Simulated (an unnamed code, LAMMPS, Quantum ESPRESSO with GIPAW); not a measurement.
# Reading the 17O spectrum of a model phosphate glass

The model is a phosphate glass of 28 atoms, P8O20, relaxed by DFT. Its 17O parameters were calculated by GIPAW (PBE, shifts against liquid water), field gradients by PAW.

```tsv
line	δ_iso (ppm)	span on the shift scale (ppm)	|C_Q| (MHz)	η_Q
1	124.1	88.4	9.17	0.40
2	121.9	88.8	9.04	0.31
3	118.5	96.1	9.27	0.41
4	116.2	81.0	4.76	0.03
5	115.0	72.2	5.01	0.20
6	114.5	94.8	9.20	0.40
7	113.6	92.6	9.53	0.35
8	113.5	99.5	9.37	0.31
9	112.7	92.9	9.25	0.32
10	110.7	91.1	9.68	0.15
11	109.0	101.9	9.52	0.25
12	107.5	78.6	4.90	0.07
13	106.5	77.5	4.91	0.07
14	105.0	106.2	9.66	0.27
15	105.0	68.4	5.20	0.16
16	104.4	105.5	9.74	0.19
17	104.1	82.9	4.95	0.09
18	103.0	76.9	5.02	0.06
19	100.9	110.8	10.12	0.23
20	99.6	79.6	4.89	0.10
```

Q: Sort the O atoms by their surroundings.

In the model: bridging P-O-P: lines 1, 2, 3, 6, 7, 8, 9, 10, 11, 14, 16, 19; non-bridging P-O: lines 4, 5, 12, 13, 15, 17, 18, 20. The classes stand apart in shift or in quadrupolar coupling.

```tsv
atom	surroundings	mean bond (Å)	bridge angle (°)	δ_iso (ppm)
O21	bridging P-O-P	1.612	134	124.1
O20	bridging P-O-P	1.617	135	121.9
O19	bridging P-O-P	1.614	133	118.5
O13	non-bridging P-O	1.455	-	116.2
O22	non-bridging P-O	1.453	-	115.0
O18	bridging P-O-P	1.606	134	114.5
O10	bridging P-O-P	1.610	138	113.6
O26	bridging P-O-P	1.609	136	113.5
O28	bridging P-O-P	1.608	137	112.7
O11	bridging P-O-P	1.598	147	110.7
O27	bridging P-O-P	1.603	144	109.0
O14	non-bridging P-O	1.453	-	107.5
O9	non-bridging P-O	1.451	-	106.5
O24	bridging P-O-P	1.596	142	105.0
O16	non-bridging P-O	1.453	-	105.0
O23	bridging P-O-P	1.604	146	104.4
O15	non-bridging P-O	1.454	-	104.1
O12	non-bridging P-O	1.454	-	103.0
O17	bridging P-O-P	1.595	149	100.9
O25	non-bridging P-O	1.453	-	99.6
```

Non-bridging oxygens have smaller couplings than bridging ones (mean P_Q 5.0 against 9.6 MHz). Over the 12 sites of class bridging P-O-P, δ_iso falls with the mean bridging angle, by 1.0 ppm for each degree (correlation -0.85). A cell this small, quenched at 20 K/ps, samples local units but gives no reliable shares of them. In tests on four oxide crystals this set-up gave field gradients 4 to 9 % above those of a second PAW code at oxygen, and 6 % below at Al in corundum. The k mesh (2×2×2, shifted) is coarse and was not converged for this cell. The reference line of 17O has a scatter of 5.0 ppm.

Measured cost of this study's runs, whether or not they are used above (PBE, P2O5, 28 atoms, k-mesh 2×2×2), on shared hosts:

| program | run | cutoff | hardware | wall time |
| --- | --- | --- | --- | --- |
| unnamed code | SCF and fields at the nuclei | 420 eV | 4 threads of Arm Neoverse V1 | 13 s |

Each time is that of one step. Some steps read the files of earlier runs, which need not all be listed here.

[Logs are printed without paths, hosts, clocks, repeated set-up lines and the standing remarks that a program may print on its own settings, such as how far it seeks lower states.]

[Hosts, paths, dates, database ids (printed as entryN), source tags and the programs' standing remarks are cut or masked in the printed files.]

[Where a shifted k mesh is named, it is that of the shielding runs; field gradients and relaxations by the unnamed code can have run on the unshifted mesh.]

[This study's Quantum ESPRESSO runs used a patched development version (8.0dev).]
